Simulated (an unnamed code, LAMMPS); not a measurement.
# Molecular dynamics of glassy 73SiO2-12SrO-7K2O-7P2O5 (mol %) (130 atoms), part 3 of 3

How do the atoms of glassy 73SiO2-12SrO-7K2O-7P2O5 (mol %) (130 atoms) move, and what local order do they keep?

unnamed code; Kohn-Sham DFT, PBE, PAW (set soft_2), plane waves.

The cell: 30 Si, 5 Sr, 6 K, 6 P and 83 O. The quench rate of 50 K/ps is many orders above laboratory rates. The starting topology of bonds comes from the classical model. Sampling is at Γ alone, for a cell whose shortest periodic width is 12 Å.

So far, density (g/cm³): step 5 (local order late in the run) 2.61.

### Step 6. Single point at the last frame

The last frame is solved again with fuller output, to read the electronic structure of a thermally displaced geometry.

File input.yaml:

```yaml
crystal:
  lattice:
    - [12.44197, 0.0, 0.0]
    - [0.0, 12.44197, 0.0]
    - [0.0, 0.0, 12.44197]
  atoms:
    - { symbol: Si, position: [0.68384, 0.64831, 0.39098] }
    - { symbol: Si, position: [0.72368, 0.28988, 0.10991] }
    - { symbol: Si, position: [0.05229, 0.19882, 0.87647] }
    - { symbol: Si, position: [0.74895, 0.0974, 0.75021] }
    - { symbol: Si, position: [0.69552, 0.00679, 0.96034] }
    - { symbol: Si, position: [0.58479, 0.87346, 0.384] }
    - { symbol: Si, position: [0.31232, 0.08281, 0.58853] }
    - { symbol: Si, position: [0.67698, 0.58496, 0.96765] }
    - { symbol: Si, position: [0.81778, 0.29381, 0.86616] }
    - { symbol: Si, position: [0.78132, 0.50984, 0.1918] }
    - { symbol: Si, position: [0.06159, 0.26448, 0.44797] }
    - { symbol: Si, position: [0.08949, 0.03895, 0.03418] }
    - { symbol: Si, position: [0.51074, 0.41311, 0.88388] }
    - { symbol: Si, position: [0.19535, 0.8608, 0.40353] }
    - { symbol: Si, position: [0.06374, 0.68147, 0.2859] }
    - { symbol: Si, position: [0.85774, 0.09254, 0.14344] }
    - { symbol: Si, position: [0.89983, 0.65968, 0.47702] }
    - { symbol: Si, position: [0.52012, 0.189, 0.01354] }
    - { symbol: Si, position: [0.55796, 0.80191, 0.98844] }
    - { symbol: Si, position: [0.76653, 0.0513, 0.3739] }
    - { symbol: Si, position: [0.44273, 0.87775, 0.20785] }
    - { symbol: Si, position: [0.12157, 0.36805, 0.05276] }
    - { symbol: Si, position: [0.10824, 0.94547, 0.61972] }
    - { symbol: Si, position: [0.02789, 0.43947, 0.26482] }
    - { symbol: Si, position: [0.19992, 0.28077, 0.66672] }
    - { symbol: Si, position: [0.52849, 0.51767, 0.52785] }
    - { symbol: Si, position: [0.50792, 0.09479, 0.69862] }
    - { symbol: Si, position: [0.21679, 0.10349, 0.35422] }
    - { symbol: Si, position: [0.91839, 0.09739, 0.55019] }
    - { symbol: Si, position: [0.31607, 0.08307, 0.13739] }
    - { symbol: Sr, position: [0.75641, 0.52899, 0.68948] }
    - { symbol: Sr, position: [0.93055, 0.59941, 0.91389] }
    [... 92 atom lines left out ...]
    - { symbol: O, position: [0.05978, 0.85606, 0.70369] }
    - { symbol: O, position: [0.60262, 0.23543, 0.10725] }
    - { symbol: O, position: [0.09099, 0.5525, 0.26276] }
    - { symbol: O, position: [0.23348, 0.99549, 0.63091] }
    - { symbol: O, position: [0.14535, 0.66403, 0.68391] }
    - { symbol: O, position: [0.52992, 0.385, 0.55639] }
kpoints:
  mp_grid: { grid: [1, 1, 1] }
hamiltonian:
  xc: pbe
scf:
  occupations: { method: fermi_dirac, width: 0.025 }
output:
  forces: true
  stress: true
  populations: true
  dos:
    method: { smearing: { sigma: 0.1 } }
    de: 0.1
    projected: { site_lists: { K: [K], O: [O], P: [P], Si: [Si], Sr: [Sr] } }
  eigenvalues: true
  write_density: true
  write_potential: true
  volumetric_format: npy
```

On the command line:

```sh
$ dft run input.yaml --threads 4 --pin off --max-ram 8192MiB --backend cpu --events-out ev --progress --plain --runs-dir out
```

Numbers of over 12 decimals in the logs are rounded to 6 here.

Output:

```text
[...]
Crystal: 130 atoms, lattice volume = 1926.050 Å³
Basis set: ecut = 420 eV, 37561 PW (Γ), exchange–correlation on 180×180×180 points (8 copies of the dense FFT grid, shifted against one another)
Bands: 506, of which v1, the nominal top of the filled ones, is band 376 counted from 1 (375 counted from 0)
Symmetry: 1 space group operations
[...]
k-points: 1
[...]
SCF iter   1: F=—  HF=-97780.915926 eV  |F-HF|=—  |Δ(HF+E_count)|=         —  Δρ=2.25e-3  dr2=1.31e-1  ethr=1.77e-3  ⟨swp⟩=7.0  Hψ=2599  notcnv=0  defer=121
[...]
SCF iter   9: F=-97780.905797 eV  HF=-97780.905797 eV  |F-HF|=2.51e-8  |Δ(HF+E_count)|=   2.87e-7  Δρ=1.78e-6  dr2=5.90e-8  ethr=1.33e-11  ⟨swp⟩=35.0  Hψ=5760  notcnv=0
SCF 1 converged in 9 iterations: F = -97780.905797 eV  dr2 = 5.90e-8
[...]
WARN: The input density's exchange-correlation potential varies sharply where the density is thin. Do not read a vacuum level from v_tot or v_xc, or from such a field of the output density. On a cell that repeats whose density bears no net charge and no dipole along the vacuum's axis use v_es (v_loc + v_h of the components); [...]
SCF converged after 9 iterations
Free energy (F): -97780.905797 eV
[...]
Internal energy: -97780.905797 eV  (E = F + TS)
E sigma→0 (E₀):  -97780.905797 eV
Fermi energy:    5.682457 eV
[...]
--- Forces (eV/Å), atoms counted from 1 ---
  atom   1  Si     0.04019071     1.30075432    -2.93413224
  atom   2  Si     0.25011534    -0.29656421     0.15475594
  atom   3  Si     0.72782093     1.65711578    -0.79288115
  atom   4  Si    -0.48839556     1.72894383    -1.68959294
  atom   5  Si    -0.79621405     1.48285505     0.71382534
  atom   6  Si     1.12981548     0.31219667     0.80002835
  atom   7  Si     0.64819565     3.59650997    -1.21374175
  atom   8  Si    -0.10031114    -0.84687445     1.20608566
  atom   9  Si    -0.21266670     1.00580199    -0.64642075
  atom  10  Si     0.78690814    -0.42188286    -1.71519492
  atom  11  Si     0.61942903     0.60994177    -0.36275916
  atom  12  Si    -0.77639378    -0.16446257     0.93719705
  atom  13  Si    -0.02788442    -1.15372995    -1.10545902
  atom  14  Si     0.84337450     2.69745371     1.71475025
[...]
atom 129  O     -1.27480850     1.14629260    -0.16793594
  atom 130  O     -0.01641258    -0.39101872    -0.21458526
  max |Σ_I F_I| component: 6.91e-5 eV/Å
--- Stress (GPa, compression-positive) ---
       -0.331468      -0.197193       0.427442
       -0.197193      -0.503470       0.831015
        0.427441       0.831016      -0.103625
  P = ⅓ Tr σ = -0.3129 GPa (-3.129 kbar)
--- Band table (eV) ---
[...]
--- Löwdin populations: 130 sites ---
  site symbol       q [e]
     0     Si      2.2365
     1     Si      2.2473
     2     Si      2.2489
[...]
129      O      6.7747
  spilling = 0.013633 (of n_electrons = 752.000000)
```

The job ended after 52 s (4 threads of Arm Neoverse V1, shared host; peak memory 2.9 GiB; 3.4 min of CPU time).

The program notes that the exchange-correlation potential is rough where the density is thin.

The run gave:

| Item | Value |
| --- | --- |
| free energy | -97780.9058 eV |
| free energy per atom | -752.1608 eV/atom |
| SCF cycles | 9 |
| pressure | -0.3129 GPa |
| r.m.s. force component | 0.8999 eV/Å |
| longest force | 4.727 eV/Å |
| Fermi energy | 5.682 eV |
| gap (highest filled to lowest empty level) | 2.912 eV |
| spilling of the projection | 0.01363 |

Length of the force by element:

```
element  coordination  atoms  mean length of the force (eV/Å)  spread  least   most
      K           all      6                            0.379   0.188  0.165  0.686
      O           all     83                             1.14   0.691  0.229   4.73
      P           all      6                             2.29   0.610   1.49   3.21
     Si           all     30                             1.88   0.837  0.418   3.85
     Sr           all      5                            0.879   0.578  0.352   1.97
```

Löwdin charges by element (they lack the spilled electrons, 0.079 e an atom on average):

```
element  coordination  atoms  mean charge (e)  spread  least    most
      K           all      6            0.856  0.0145  0.835   0.875
      O           all     83           -0.828  0.0781  -1.05  -0.747
      P           all      6             2.12  0.0261   2.09    2.17
     Si           all     30             1.74  0.0457   1.64    1.80
     Sr           all      5             1.80  0.0181   1.78    1.83
```

States in the cell by windows of 1 eV, zero at the Fermi level; the larger projections on atomic orbitals stand beside the total:

| from (eV) | to (eV) | total | O p | Si p |
| --- | --- | --- | --- | --- |
| -14 | -13 | 18.0 | 0.6 | 0.1 |
| -13 | -12 | 17.1 | 10.9 | 0.7 |
| -12 | -11 | 17.1 | 11.3 | 1.1 |
| -11 | -10 | 19.3 | 13.4 | 2.0 |
| -10 | -9 | 31.5 | 23.3 | 5.0 |
| -9 | -8 | 34.2 | 26.1 | 6.0 |
| -8 | -7 | 33.9 | 25.8 | 2.6 |
| -7 | -6 | 71.3 | 60.7 | 4.3 |
| -6 | -5 | 87.4 | 78.8 | 3.0 |
| -5 | -4 | 87.2 | 81.5 | 1.8 |
| -4 | -3 | 59.7 | 56.5 | 0.8 |
| -3 | -2 | 33.6 | 31.7 | 0.7 |
| -2 | -1 | 5.1 | 4.8 | 0.1 |
| -1 | 1 | 0.0 | 0.0 | 0.0 |
| 1 | 2 | 2.0 | 0.1 | 0.1 |
| 2 | 3 | 11.3 | 1.0 | 1.4 |
| 3 | 4 | 23.2 | 2.0 | 3.7 |
| 4 | 5 | 50.1 | 4.4 | 12.4 |

Between -26 and -14 eV lie 215 more states.

The levels nearest the highest filled one (over half full), pooled over k-points and spins:

| level less the highest filled one (eV) | occupation |
| --- | --- |
| -0.805 | 2 |
| -0.652 | 2 |
| -0.622 | 2 |
| -0.502 | 2 |
| -0.0699 | 2 |
| 0 | 2 |
| 2.91 | 0 |
| 3.86 | 0 |
| 4.07 | 0 |
| 4.10 | 0 |
| 4.35 | 0 |
| 4.43 | 0 |

Electrostatic potential energy in the bc plane at fractional x = 0.051, with atoms of Si and K and P and O within 0.2 Å of it. With pseudopotentials it is smooth inside the atoms' cores, unlike the true potential.

Ten even steps from '0' (-48 eV) to '9' (10 eV), each cell a mean:
```
76678888658999963379999999887899998
96347643579999999999999999999999999
96336200058999999999999999999999999
99887410268999999999999999999999999
99998766789999999999999999999999999
99999998889999999999999987888878999
99999999999999987789999731255114899
89999999999999742258998500025214778
64589999999998620137998731157877546
31279999999999854468999987789987556
76689999999999988899999999999998888
99999988656789999999999999999998999
99999985100589999999999999999999999
99999985000466899999999999999999999
99999987545632599999999889999999999
99999999888865678899987546899999999
99999999999987413677773001689999999
99999999999985100453573002689999999
99999999999755423677887555689999999
99999999998311688899999873259999999
99999999999634899999999986567899999
76789999999888899999999997311477888
31268999999877888899999986000165687
31268999768888852379999997311478887
```
Columns run along b (12.4 Å; values clipped at the 3rd and 97th percentile), rows up along c (12.4 Å). Atoms in or near the plane, at fractional coordinates: Si at (0.20, 0.88), Si at (0.26, 0.45), Si at (0.68, 0.29), K at (0.47, 0.65), P at (0.73, 0.68), P at (0.79, 0.05), O at (0.35, 0.17), O at (0.86, 0.70).

Valence density in the bc plane at fractional x = 0.051, with atoms of Si and K and P and O within 0.2 Å of it. It is the smooth field of the valence electrons, not physical close to the nuclei.

Ten steps, logarithmic in the rise over the least value, from '0' (0.0 e/Å³) to '9' (6.0 e/Å³), each cell a mean:
```
35554335776422478864111234433222222
47886434554211245542111112111100002
47886422332100011111110000000000001
24554333332100000000000000000000000
01112234543100000000001122111111000
00000135653200001100012344334565310
11000123442100245532113454457998521
33321011211002478874223442357998533
78752100011012589975212444444555445
89963101122111467763111245432233345
67752112233211123321001234432234334
23221123343321000000000122222355432
00001233323333210000000011111344321
00001234324566531000001111001122100
00012455434689742100112222211000000
00012454323577643223233333321000000
00001222111244433566654323321000000
00000000001344323578764334431000000
00000000014677643456543456653100000
01111000025899743222222368874210000
23332100024788531100001257764322221
34553210112444322210000134554556543
34443212333333456542101235423567754
33432224675433579974111345544455543
```
Columns run along b (12.4 Å), rows up along c (12.4 Å). Atoms in or near the plane, at fractional coordinates: Si at (0.20, 0.88), Si at (0.26, 0.45), Si at (0.68, 0.29), K at (0.47, 0.65), P at (0.73, 0.68), P at (0.79, 0.05), O at (0.35, 0.17), O at (0.86, 0.70).

Mean Löwdin charges: K +0.86, O -0.83, P +2.12, Si +1.74, Sr +1.80 e (they miss 1.4 % of the electrons, so they add up to more than the cell's charge).

A closer look about Sr31, one of the 5 Sr atoms: 18 atoms, nearest first, numbered in the order of the input, with positions taken from that point.

| atom | x | y | z | distance (Å) | bonds | Löwdin charge (e) | Fx | Fy | Fz (eV/Å) |
| --- | --- | --- | --- | --- | --- | --- | --- | --- | --- |
| Sr31 | 0.00 | 0.00 | 0.00 | 0.00 | 6 | 1.79 | -0.30 | -0.38 | -0.04 |
| O120 | -0.21 | 1.12 | 2.17 | 2.45 | 4 | -1.01 | 0.39 | 0.41 | -1.18 |
| O94 | 1.08 | -1.41 | 1.70 | 2.46 | 4 | -1.00 | -0.04 | -0.81 | -0.22 |
| O52 | 1.61 | 0.16 | -2.01 | 2.58 | 4 | -1.01 | -0.23 | 0.04 | 0.15 |
| O74 | -0.58 | -2.37 | -0.89 | 2.59 | 3 | -0.88 | 0.35 | 0.34 | 0.05 |
| O55 | -2.73 | 0.54 | -0.62 | 2.85 | 4 | -0.97 | 0.44 | 1.11 | 1.13 |
| O54 | -2.25 | -1.70 | 0.87 | 2.95 | 3 | -0.77 | -0.22 | 0.45 | 1.47 |
| P44 | -2.01 | -2.44 | -0.46 | 3.19 | 4 | 2.17 | -0.62 | -1.97 | -0.98 |
| O49 | -1.54 | 0.27 | -2.94 | 3.33 | 3 | -0.79 | -1.28 | -1.47 | 0.62 |
| O81 | 2.52 | 2.09 | 0.89 | 3.39 | 3 | -0.93 | -1.15 | -0.73 | 0.25 |
| Si26 | -2.84 | -0.14 | -2.01 | 3.48 | 4 | 1.65 | -0.56 | -0.42 | -0.16 |
| O114 | 0.20 | 2.17 | -2.74 | 3.50 | 2 | -0.79 | 0.73 | 0.55 | -0.13 |
| Si17 | 1.78 | 1.63 | -2.64 | 3.58 | 4 | 1.69 | -0.16 | -0.95 | 2.85 |
| K41 | 3.47 | -0.68 | -0.55 | 3.58 | 10 | 0.83 | 0.52 | -0.45 | -0.01 |
| Sr32 | 2.17 | 0.88 | 2.79 | 3.64 | 7 | 1.78 | 0.58 | -1.02 | 1.59 |
| Si8 | -0.99 | 0.70 | 3.46 | 3.67 | 4 | 1.69 | -0.10 | -0.85 | 1.21 |
| O130 | -2.82 | -1.79 | -1.66 | 3.73 | 3 | -0.77 | -0.02 | -0.39 | -0.21 |
| Si9 | 0.76 | -2.93 | 2.20 | 3.74 | 4 | 1.69 | -0.21 | 1.01 | -0.65 |

The column of bonds counts only the pairs O-Si within 2.12 Å, O-K within 3.58 Å, O-P within 2.08 Å, O-Sr within 3.05 Å; other neighbours, such as metal atoms beside each other in a compound, aren't counted, and periodic images can show an atom twice.

### Step 7. Summary of results

| Item | Value |
| --- | --- |
| mean temperature, second half | 334.1 K |
| temperature swing, second half | 15.45 K |
| free energy per atom | -752.1608 eV/atom |
| pressure | -0.3129 GPa |
| r.m.s. force component | 0.8999 eV/Å |
| gap (highest filled to lowest empty level) | 2.912 eV |
| wall time of the 3 DFT runs | 46 min |

**Reading.** Over the second half of 130 fs the temperature averages 334 K with swings of 15 K r.m.s. The run spans 0.13 ps, too short for its means to be equilibrium values. 74 % of the oxygens bridge two formers (Si and P) and 26 % are non-bridging. The highest filled and lowest empty levels differ by 2.91 eV (at Γ alone); a semilocal functional tends to put such gaps too low. In a disordered cell it changes from sample to sample, and tail or defect levels can set it.

Caveats: The pressure of a single frame lacks the kinetic term, about 0.31 GPa here.

[Logs are printed without paths, hosts, clocks, repeated set-up lines and the standing remarks that a program may print on its own settings, such as how far it seeks lower states.]

[Hosts, paths, dates, database ids (printed as entryN), source tags and the programs' standing remarks are cut or masked in the printed files.]
